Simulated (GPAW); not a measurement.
# Screening of a field by 2H-WOS monolayer

Aim: the dipole that a field along the normal induces in 2H-WOS monolayer.

Main program and level: GPAW 26.7.0; GPAW, PAW setups; layer in a repeated cell with vacuum, relaxation of atoms and in-plane cell, in the first sound run; inputs show where later runs differ.

Most raw output is cut from this account.

**1. Set-up**

The cell holds 3 atoms: 1 S, 1 W and 1 O. Its edges and angles: a = 3.053 Å, b = 3.053 Å, c = 17.022 Å, α = 90.0°, β = 90.0°, γ = 120.0°. Vacuum lies along c.

**2. Relaxation**

Forces are removed first; all later runs use this geometry.

Contents of run.py:

```python
import json
import numpy as np
from ase import Atoms
from ase.filters import FrechetCellFilter
from ase.optimize import BFGS
from gpaw import GPAW, PW

slab = Atoms(
    ['S', 'W', 'O'],
    positions=[
        [-0.00000, 1.76262, 7.00000],
        [0.00000, 0.00000, 8.81216],
        [-0.00000, 1.76262, 10.02220]],
    cell=[[3.05296, 0.0, 0.0], [-1.52648, 2.64394, 0.0], [0.0, 0.0, 17.0222]],
    pbc=[True, True, True])

slab.calc = GPAW(mode=PW(600), xc='PBE', kpts={'size': (12, 12, 1), 'gamma': True},
                 occupations={'name': 'fermi-dirac', 'width': 0.05}, nbands='160%',
                 convergence={'density': 1e-05}, maxiter=200,
                 symmetry={'tolerance': 1e-3}, txt='slab.txt')
result = {}
# The in-plane cell is free; stress needs a cell that repeats along all three vectors
path = []
opt = BFGS(FrechetCellFilter(slab, mask=[1, 1, 0, 0, 0, 1]), maxstep=0.2)
opt.attach(lambda: path.append((slab.get_potential_energy(), slab.positions.tolist(), slab.get_forces().tolist())))
result['relaxed'] = bool(opt.run(fmax=0.02, steps=45))
result['path'] = path
result['cell'] = slab.cell.tolist()
print('in-plane lattice', slab.cell.cellpar().round(4)[[0, 1, 5]])
energy = slab.get_potential_energy()
fermi = slab.calc.get_fermi_level()
v = slab.calc.get_electrostatic_potential().mean((0, 1)) - fermi
n = slab.calc.get_pseudo_density().mean((0, 1))
L = slab.cell[2, 2]
z = np.arange(len(v)) * L / len(v)
low, high = slab.positions[:, 2].min(), slab.positions[:, 2].max()
below, above = np.interp([low - 4.8, high + 4.8], z, v)
slopes = [np.interp(x, z, np.gradient(v, z)) for x in (low - 4.8, high + 4.8)]
eps = np.array([[slab.calc.get_eigenvalues(k, s) for k in range(len(slab.calc.get_ibz_k_points()))]
                for s in range(slab.calc.get_number_of_spins())]) - fermi
top, bottom = eps[eps < 0].max(), eps[eps > 0].min()
dipole = slab.get_dipole_moment()[2]
print(f'energy {energy:.4f} eV, Fermi level {fermi:.4f} eV, dipole {dipole:.5f} e A')
print(f'potential 4.8 A off the faces, from the Fermi level: lower {below:.4f} eV, upper {above:.4f} eV')
print(f'slope of the potential there: lower {slopes[0]:.5f}, upper {slopes[1]:.5f} eV/A')
print(f'nearest levels on the mesh: {top:.4f} and {bottom:.4f} eV')
print('magnetic moment', round(slab.get_magnetic_moment(), 3))
result.update(energy=energy, fermi=fermi, dipole=dipole, below=below, above=above, slopes=slopes, edges=[top, bottom],
              z=z.tolist(), v=v.tolist(), n=n.tolist(), positions=slab.positions.tolist(),
              forces=slab.get_forces(apply_constraint=False).tolist(), moments=slab.get_magnetic_moments().tolist())
json.dump(result, open('result.json', 'w'))
```

Run with:

```console
$ OMP_NUM_THREADS=1 OPENBLAS_NUM_THREADS=1 python run.py
```

It took 5.1 min on 1 thread of Arm Neoverse V1, shared host; peak memory 0.3 GiB.

Numbers from this step:

```yaml
dipole_along_the_normal: -0.09591 e·Å
levels_nearest_the_fermi_level_on_the_mesh: -0.8233, 0.8494 eV from the Fermi level
```

Table of electrostatic potential energy of an electron (without an applied field's), less the Fermi level, planar mean by z:

```
z (Å)  electrostatic potential energy of an electron (without an applied field's), less the Fermi level, planar mean (eV)
  0.0                                                                                                                4.83
  0.5                                                                                                                4.76
  1.0                                                                                                                4.70
  1.5                                                                                                                4.63
  2.0                                                                                                                4.56
  2.5                                                                                                                4.50
  3.0                                                                                                                4.43
  3.5                                                                                                                4.37
  4.0                                                                                                                4.30
  4.5                                                                                                                4.22
  5.0                                                                                                                4.10
  5.5                                                                                                                3.78
  6.0                                                                                                                2.44
  6.5                                                                                                               -3.69
  7.0                                                                                                               -21.1
  7.5                                                                                                               -13.2
  8.0                                                                                                               -9.04
  8.5                                                                                                               -23.8
  9.0                                                                                                               -24.8
  9.5                                                                                                               -11.1
 10.0                                                                                                               -11.3
 10.5                                                                                                                2.17
 11.0                                                                                                                5.09
 11.5                                                                                                                5.47
 12.0                                                                                                                5.47
 12.5                                                                                                                5.42
 13.0                                                                                                                5.36
 13.5                                                                                                                5.29
 14.0                                                                                                                5.22
 14.5                                                                                                                5.16
 15.0                                                                                                                5.09
 15.5                                                                                                                5.03
 16.0                                                                                                                4.96
 16.5                                                                                                                4.90
```

The pseudo valence density, planar mean by z:

z (Å), pseudo valence density, planar mean (e/Å³) and a bar:
```
     0.00       0.00 
     0.52       0.00 
     0.87       0.00 
     1.39       0.00 
     1.74       0.00 
     2.26       0.00 
     2.78       0.00 
     3.13       0.00 
     3.65       0.00 
     4.17       0.00 
     4.52       0.00 
     5.04       0.00 
     5.38       0.01 
     5.91       0.07 #
     6.43       0.29 #####
     6.77       0.46 ########
     7.30       0.52 #########
     7.82       0.54 ##########
     8.16       0.64 ############
     8.68       1.65 ##############################
     9.03       1.31 ########################
     9.55       0.79 ##############
    10.07       0.88 ################
    10.42       0.38 #######
    10.94       0.05 #
    11.46       0.01 
    11.81       0.00 
    12.33       0.00 
    12.68       0.00 
    13.20       0.00 
    13.72       0.00 
    14.07       0.00 
    14.59       0.00 
    15.11       0.00 
    15.46       0.00 
    15.98       0.00 
    16.33       0.00 
    16.85       0.00
```

The relaxation lowered the energy of the cell by 0.392 eV (energies extrapolated to zero smearing; the optimiser's log prints free energies). The largest force left on a free atom is 0.012 eV/Å.

**3. Plane waves, PBE**

The work function is the vacuum plateau of the electrostatic potential less the Fermi level; a dipole layer lets the two faces have plateaus of their own.

This step: GPAW, PAW setups; slab in vacuum (GPAW 26.7.0).

The cell differs from the one that the last finished run ended in (c 17.022 → 16.813 Å).

Edit run.py of step 2 so:

```diff
@@ -3,4 +3,2 @@
 from ase import Atoms
-from ase.filters import FrechetCellFilter
-from ase.optimize import BFGS
 from gpaw import GPAW, PW
@@ -10,21 +8,14 @@
     positions=[
-        [-0.00000, 1.76262, 7.00000],
-        [0.00000, 0.00000, 8.81216],
-        [-0.00000, 1.76262, 10.02220]],
-    cell=[[3.05296, 0.0, 0.0], [-1.52648, 2.64394, 0.0], [0.0, 0.0, 17.0222]],
-    pbc=[True, True, True])
+        [-0.00000, 1.72636, 7.00000],
+        [0.00000, -0.00000, 8.64129],
+        [0.00000, 1.72636, 9.81273]],
+    cell=[[2.99015, 0.0, 0.0], [-1.49508, 2.58955, 0.0], [0.0, 0.0, 16.8127]],
+    pbc=[True, True, False])
 
-slab.calc = GPAW(mode=PW(600), xc='PBE', kpts={'size': (12, 12, 1), 'gamma': True},
+slab.calc = GPAW(mode=PW(500), xc='PBE', kpts={'size': (12, 12, 1), 'gamma': True},
                  occupations={'name': 'fermi-dirac', 'width': 0.05}, nbands='160%',
                  convergence={'density': 1e-05}, maxiter=200,
+                 poissonsolver={'dipolelayer': 'xy'},
                  symmetry={'tolerance': 1e-3}, txt='slab.txt')
 result = {}
-# The in-plane cell is free; stress needs a cell that repeats along all three vectors
-path = []
-opt = BFGS(FrechetCellFilter(slab, mask=[1, 1, 0, 0, 0, 1]), maxstep=0.2)
-opt.attach(lambda: path.append((slab.get_potential_energy(), slab.positions.tolist(), slab.get_forces().tolist())))
-result['relaxed'] = bool(opt.run(fmax=0.02, steps=45))
-result['path'] = path
-result['cell'] = slab.cell.tolist()
-print('in-plane lattice', slab.cell.cellpar().round(4)[[0, 1, 5]])
 energy = slab.get_potential_energy()
```

Run time: 28 s. Hardware: 1 thread; peak memory 0.19 GiB.

Numbers from this step:

```
dipole along the normal                    : -0.07134 e·Å
levels nearest the Fermi level on the mesh : -0.8181, 0.8438 eV from the Fermi level
upper work function                        : 5.686 eV
lower work function                        : 4.016 eV
upper ionisation energy                    : 6.504 eV
```

Electrostatic potential energy of an electron (without an applied field's), less the Fermi level, planar mean against z:

```
z (Å)  electrostatic potential energy of an electron (without an applied field's), less the Fermi level, planar mean (eV)
    0                                                                                                                4.85
    1                                                                                                                4.02
    2                                                                                                                4.02
    3                                                                                                                4.02
    4                                                                                                                4.01
    5                                                                                                                3.91
    6                                                                                                                1.57
    7                                                                                                               -23.2
    8                                                                                                               -11.7
    9                                                                                                               -20.8
   10                                                                                                               -7.48
   11                                                                                                                5.36
   12                                                                                                                5.67
   13                                                                                                                5.68
   14                                                                                                                5.69
   15                                                                                                                5.69
   16                                                                                                                5.69
```

Table of pseudo valence density, planar mean by z:

```
z (Å)  pseudo valence density, planar mean (e/Å³)
 0.00                                           0
 0.56                                           0
 1.12                                           0
 1.68                                           0
 2.24                                           0
 2.80                                      7.5e-6
 3.36                                      3.6e-5
 3.92                                      1.9e-4
 4.67                                     0.00194
 5.23                                      0.0116
 5.79                                      0.0703
 6.35                                       0.318
 6.91                                       0.432
 7.47                                       0.571
 8.03                                       0.631
 8.59                                        1.69
 9.15                                       0.825
 9.71                                       0.967
10.27                                       0.411
10.83                                      0.0474
11.40                                     0.00547
11.96                                      7.0e-4
12.70                                      5.3e-5
13.26                                      9.1e-6
13.82                                      2.4e-6
14.38                                           0
14.94                                           0
15.51                                           0
16.07                                           0
16.63                                           0
```

The layer is gapped, so the Fermi level lies somewhere inside the gap, set by smearing and numerics, and these work functions are no property of the material; the band edges below the vacuum level are. The potential is flat to 7.9e-4 eV/Å where it is read, so the vacuum is wide enough.

**4. Field on**

A uniform field along the normal polarises the slab; the atoms stay fixed, so this is the electronic response alone.

Edit run.py of step 3 so:

```diff
@@ -4,2 +4,3 @@
 from gpaw import GPAW, PW
+from gpaw.external import ConstantElectricField
 
@@ -18,2 +19,3 @@
                  poissonsolver={'dipolelayer': 'xy'},
+                 external=ConstantElectricField(-0.2, [0, 0, 1]),
                  symmetry={'tolerance': 1e-3}, txt='slab.txt')
```

Run time: 1.7 min. Hardware: 1 thread; peak memory 0.33 GiB.

Numbers from this step:

| Quantity | Value |
| --- | --- |
| dipole along the normal | -0.1083 e·Å |
| levels nearest the Fermi level on the mesh | -0.8235, 0.8469 eV from the Fermi level |
| potential below the slab, the applied field's own ramp left out | 3.540 eV from the Fermi level |
| potential above the slab, the applied field's own ramp left out | 6.069 eV from the Fermi level |

Table of electrostatic potential energy of an electron (without an applied field's), less the Fermi level, planar mean by z:

```
z (Å)  electrostatic potential energy of an electron (without an applied field's), less the Fermi level, planar mean (eV)
  0.0                                                                                                                4.80
  0.5                                                                                                                3.54
  1.0                                                                                                                3.54
  1.5                                                                                                                3.54
  2.0                                                                                                                3.54
  2.5                                                                                                                3.54
  3.0                                                                                                                3.54
  3.5                                                                                                                3.54
  4.0                                                                                                                3.54
  4.5                                                                                                                3.52
  5.0                                                                                                                3.44
  5.5                                                                                                                3.07
  6.0                                                                                                                1.15
  6.5                                                                                                               -7.50
  7.0                                                                                                               -23.5
  7.5                                                                                                               -10.1
  8.0                                                                                                               -11.7
  8.5                                                                                                               -27.1
  9.0                                                                                                               -20.7
  9.5                                                                                                               -10.5
 10.0                                                                                                               -7.19
 10.5                                                                                                                3.87
 11.0                                                                                                                5.73
 11.5                                                                                                                6.01
 12.0                                                                                                                6.06
 12.5                                                                                                                6.06
 13.0                                                                                                                6.07
 13.5                                                                                                                6.07
 14.0                                                                                                                6.07
 14.5                                                                                                                6.07
 15.0                                                                                                                6.07
 15.5                                                                                                                6.07
 16.0                                                                                                                6.07
 16.5                                                                                                                5.83
```

Force by atom:

```
atom  x (eV/Å)  y (eV/Å)  z (eV/Å)    size
  S1    0.0000    0.0000   -0.0055  0.0055
  W2   -0.0002    0.0000   -0.0470  0.0470
  O3   -0.0006    0.0004    0.0711  0.0711
```

The dipole is now -0.108 e Å, against -0.071 in the run without a field.

[end of part 1 of 2]

[Logs are printed without paths, hosts, clocks, repeated set-up lines and the standing remarks that a program may print on its own settings, such as how far it seeks lower states.]

[Hosts, paths, dates, database ids (printed as entryN), source tags and the programs' standing remarks are cut or masked in the printed files.]
